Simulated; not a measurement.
# Zn(0001) / 3 layers Pt(111) / Zn(0001): conductance against the smearing width, part 2 of 2

A convergence study of Zn(0001) / 3 layers Pt(111) / Zn(0001) over the smearing width.

unnamed code; plane-wave DFT, PBE, PAW files; ballistic transport by layer matching (Landauer), zero bias.

So far, transmission per spin nearest the Fermi level: step 4 (rung 3) 0.385. Also lead conductance per cell (G₀): step 4 0.716.

**5. Rung 4**

This rung of a ladder sets the smearing width to 0.05 eV.

File input.yaml:

```yaml
crystal:
  lattice:
    - [2.6648, 0.0, 0.0]
    - [-1.3324, 2.307784496, 0.0]
    - [0.0, 0.0, 27.1430709815]
  atoms:
    - { symbol: Zn, position: [0.3333333333, 0.6666666667, 0.0455613516] }
    - { symbol: Zn, position: [0.6666666667, 0.3333333333, 0.1366840547] }
    - { symbol: Zn, position: [0.3333333333, 0.6666666667, 0.2278067579] }
    - { symbol: Zn, position: [0.6666666667, 0.3333333333, 0.3189294611] }
    - { symbol: Pt, position: [0.0, 0.0, 0.4096605418] }
    - { symbol: Pt, position: [0.3333333333, 0.6666666667, 0.5] }
    - { symbol: Pt, position: [0.6666666667, 0.3333333333, 0.5903394582] }
    - { symbol: Zn, position: [0.3333333333, 0.6666666667, 0.6810705389] }
    - { symbol: Zn, position: [0.6666666667, 0.3333333333, 0.7721932421] }
    - { symbol: Zn, position: [0.3333333333, 0.6666666667, 0.8633159453] }
    - { symbol: Zn, position: [0.6666666667, 0.3333333333, 0.9544386484] }
kpoints:
  mp_grid: { grid: [13, 13, 1] }
hamiltonian:
  xc: pbe
scf:
  occupations: { method: fermi_dirac, width: 0.05 }
output:
  transmission:
    leads: [[0, 2]]
    kmesh: [20, 20]
    e_range: [-0.27, 0.27]
    de: 0.036
```

The run is started by

```
> dft run input.yaml --threads 4 --pin off --max-ram 8192MiB --backend cpu --events-out ev --progress --plain --runs-dir out
```

Numbers of over 12 decimals in the logs are rounded to 6 here.

Log:

```text
[...]
Crystal: 11 atoms, lattice volume = 166.924 Å³
Basis set: ecut = 420 eV, 3313 PW (Γ)
Bands: 90, of which v1, the nominal top of the filled ones, is band 75 counted from 1 (74 counted from 0)
Symmetry: 6 space group operations
[...]
k-points: 21 of 169 (time reversal used)
[...]
--- Transmission ---
  basis      : 55 plane waves across, 38 finite elements along
  points     : 44, standing for a mesh of 20 x 20
[...]
filled         : 25.1 meV over the level at which it is neutral
    channels       : 6.775000e-1 a spin
[...]
slowest decay  : 0.0119 /Å at (0.4000, 0.0000)
  junction   : crystal 0 to crystal 0, 0.70 to 22.89 Å
    transmission   : 3.634896e-1 a spin
[...]
resistance     : 9.8853e-4 Ω µm² beyond half of each lead's own
[key lines of the parts left out:]
SCF converged after 11 iterations
Free energy (F): -64121.514487 eV
Fermi energy:    14.360950 eV
```

Run time: 27 s. Hardware: 4 threads of Arm Neoverse V1, shared host; peak memory 0.72 GiB.

Numbers from this step:

| Property | Result |
| --- | --- |
| free energy | -64121.5145 eV |
| energy at zero smearing | -64121.4945 eV |
| Fermi energy | 14.36 eV |
| step of the lead's potential | 36.4 meV |
| ballistic conductance of the lead | 8.89e14 S/m² |
| estimated errors of the lead's conductance | 0, 16.2, 1.6 % (band edges, k-mesh, distance from neutral) |
| lead conductance per cell | 0.7052 G₀ |
| conductance of the junction | 4.73e14 S/m² |
| junction conductance per cell | 0.3755 G₀ |
| estimated errors of the junction's conductance | 0.2, 0, 12.3, 16.5, 3.2 % (energy step, band edges, k-mesh, leads' steps, distance from neutral) |
| area resistance that the stack adds (contact term taken off, spin by spin) | 0.9885 fΩ m² |

Per spin. The transmission, zone mean by energy, zero at the Fermi level:

```csv
energy (eV),"transmission, zone mean"
-0.270,0.446
-0.234,0.449
-0.198,0.443
-0.162,0.442
-0.126,0.438
-0.090,0.424
-0.054,0.403
-0.018,0.381
0.018,0.363
0.054,0.353
0.090,0.346
0.126,0.345
0.162,0.346
0.198,0.351
0.234,0.363
0.270,0.388
```

The conductance of the junction is 4.7e14 S/m², 0.75 % under the 4.8e14 S/m² of the last finished run, within the error estimates, leads' steps apart, of 13 and 12 %. The estimate from the leads' steps, 16 %, is larger still.

**6. Rung 5**

This rung of a ladder sets the smearing width to 0.025 eV.

Changes to input.yaml since step 5:

```diff
@@ -22,3 +22,3 @@
 scf:
-  occupations: { method: fermi_dirac, width: 0.05 }
+  occupations: { method: fermi_dirac, width: 0.025 }
 output:
```

Log:

```text
[...]
Crystal: 11 atoms, lattice volume = 166.924 Å³
Basis set: ecut = 420 eV, 3313 PW (Γ)
Bands: 90, of which v1, the nominal top of the filled ones, is band 75 counted from 1 (74 counted from 0)
Symmetry: 6 space group operations
[...]
k-points: 21 of 169 (time reversal used)
[...]
--- Transmission ---
  basis      : 55 plane waves across, 38 finite elements along
  points     : 44, standing for a mesh of 20 x 20
[...]
filled         : 38.9 meV over the level at which it is neutral
    channels       : 6.775000e-1 a spin
[...]
slowest decay  : 0.0231 /Å at (0.4000, 0.0000)
  junction   : crystal 0 to crystal 0, 0.70 to 22.89 Å
    transmission   : 3.583181e-1 a spin
[...]
resistance     : 1.0115e-3 Ω µm² beyond half of each lead's own
[key lines of the parts left out:]
SCF converged after 11 iterations
Free energy (F): -64121.498906 eV
Fermi energy:    14.371719 eV
```

Run time: 27 s. Hardware: 4 threads; peak memory 0.72 GiB; 1.7 min of CPU time.

This step gave:

* free energy: -64121.4989 eV
* energy at zero smearing: -64121.4935 eV
* Fermi energy: 14.37 eV
* step of the lead's potential: 43.5 meV
* ballistic conductance of the lead: 8.79e14 S/m²
* estimated errors of the lead's conductance: 0, 16.1, 2.7 % (band edges, k-mesh, distance from neutral)
* lead conductance per cell: 0.6975 G₀
* conductance of the junction: 4.65e14 S/m²
* junction conductance per cell: 0.3693 G₀
* estimated errors of the junction's conductance: 0.2, 0, 11.9, 19, 4.8 % (energy step, band edges, k-mesh, leads' steps, distance from neutral)
* area resistance that the stack adds (contact term taken off, spin by spin): 1.012 fΩ m²

Per spin. Table of transmission, zone mean by energy, zero at the Fermi level:

```csv
energy (eV),"transmission, zone mean"
-0.270,0.450
-0.234,0.445
-0.198,0.442
-0.162,0.441
-0.126,0.432
-0.090,0.417
-0.054,0.395
-0.018,0.374
0.018,0.358
0.054,0.349
0.090,0.345
0.126,0.345
0.162,0.347
0.198,0.353
0.234,0.369
0.270,0.401
```

The conductance of the junction is 4.7e14 S/m², 1.6 % under the 4.7e14 S/m² of the last finished run, within the error estimates, leads' steps apart, of 12 and 12 %. The estimate from the leads' steps, 19 %, is larger still.

**7. Cost and result by level**

Times are for 4 threads of Arm Neoverse V1, shared host. Results by setting:

```csv
no.,rung (eV),conductance of the junction (S/m²),"area resistance that the stack adds (contact term taken off, spin by spin) (fΩ m²)",time,memory (GiB)
1,0.025,4.65e14,1.012,27 s,0.72
2,0.05,4.73e14,0.9885,27 s,0.72
3,0.1,4.77e14,0.9889,26 s,0.72
```

The runs together. Transmission, zone mean against energy, zero at the Fermi level:

```csv
energy (eV),0.025,0.05,0.1
-0.270,0.450,0.446,0.452
-0.234,0.445,0.449,0.450
-0.198,0.442,0.443,0.443
-0.162,0.441,0.442,0.444
-0.126,0.432,0.438,0.442
-0.090,0.417,0.424,0.427
-0.054,0.395,0.403,0.406
-0.018,0.374,0.381,0.385
0.018,0.358,0.363,0.367
0.054,0.349,0.353,0.354
0.090,0.345,0.346,0.347
0.126,0.345,0.345,0.344
0.162,0.347,0.346,0.345
0.198,0.353,0.351,0.348
0.234,0.369,0.363,0.356
0.270,0.401,0.388,0.374
```

**8. Summary of results**

| Item | Value |
| --- | --- |
| conductance, smearing width 0.1 | 0.4767×10¹⁵ S/m² |
| conductance, smearing width 0.05 | 0.4731×10¹⁵ S/m² |
| conductance, smearing width 0.025 | 0.4653×10¹⁵ S/m² |

What this shows: Over the ladder the conductance spans 14 %. Distance from the last rung (0.025, 27 s): 0.4: 10 % in 27 s; 0.2: 1.6 % in 26 s; 0.1: 2.4 % in 26 s; 0.05: 1.7 % in 27 s. From 0.05 on, every rung lies within 2 % of the last, and the time hardly differs. The area resistance, a difference of two terms and so more sensitive, spans 0.989 to 1.01 fΩ m² over the rungs at advised settings. The last rung is a reference, not a proven limit, and errors from the settings that all rungs share don't show in this ladder. Spin-orbit coupling is left out, which matters for Pt. Among the rungs at advised settings, a lead's potential steps by up to 44 meV from period to period, which the log calls too much, so longer leads could move the result. Among the rungs at advised settings, the program's error estimate for the conductance, leads' steps apart, is near 13 %. Pt(111) is compressed by 3.9 % in plane to fit Zn(0001), at its own atomic volume.

[Logs are printed without paths, hosts, clocks, repeated set-up lines and the standing remarks that a program may print on its own settings, such as how far it seeks lower states.]

[Hosts, paths, dates, database ids (printed as entryN), source tags and the programs' standing remarks are cut or masked in the printed files.]
